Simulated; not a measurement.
Records of electronic-structure calculations.

**Supercells of wurtzite SiC, size series (200 atoms): plane waves and support functions**

The cell holds 200 atoms: 100 Si and 100 C. Cell: a = 15.380 Å, b = 15.380 Å, c = 10.096 Å, α = 90.0°, β = 90.0°, γ = 120.0°. It derives from SiC (wurtzite), repeated 5×5×2. wurtzite SiC (a = 3.076 A, c = 5.048 A), 5 x 5 x 2 conventional cells; every coordinate displaced by a Gaussian of 0.08 A.

```yaml
method: Kohn-Sham DFT, PBEsol, PAW (set soft_2), plane waves (and 1 further level or step)
program: unnamed code
settings_of_one_run: cutoff 420 eV, 2×2×3 k-mesh, fixed occupations, threads 4, outputs asked (dos, eigenvalues, forces, populations, stress), repeats 1×1×1, PAW set soft 2
cost: 5 runs, 14 min in all on 4 threads of Intel Xeon 6975P-C (Granite Rapids), shared host (the runs of this entry)
notes: The program’s warnings: slots ram shed. Between filled and empty levels lie 1.39 eV (on the run’s k-points); a semilocal functional tends to put such gaps too low. The geometry was built by rule, was displaced at random and isn’t relaxed at this level: its force components are 2.4 eV/Å r.m.s.
free_energy_per_atom: -434.1053 eV/atom
density: 3.219 g/cm³
pressure: 5.866 GPa
r_m_s_force_component: 2.438 eV/Å
spacing_of_highest_filled_and_lowest_empty_level: 1.388 eV
wall_time_of_the_5_dft_runs: 14 min
```

Repeating the cell at Γ samples more k-points: in plane waves the energy difference from the dense mesh goes from 8.41 meV/atom at 200 atoms to 9.57 at 400, and the force difference from 36 to 19 meV/Å; the gap stays at 1.55 eV. At equal size the support functions lie 1.9 to 2.0 meV/atom below plane waves, likely because their grid holds more waves than 420 eV; no run tests this.

[Logs are printed without paths, hosts, clocks, repeated set-up lines and the standing remarks that a program may print on its own settings, such as how far it seeks lower states.]

[Hosts, paths, dates, database ids (printed as entryN), source tags and the programs' standing remarks are cut or masked in the printed files.]
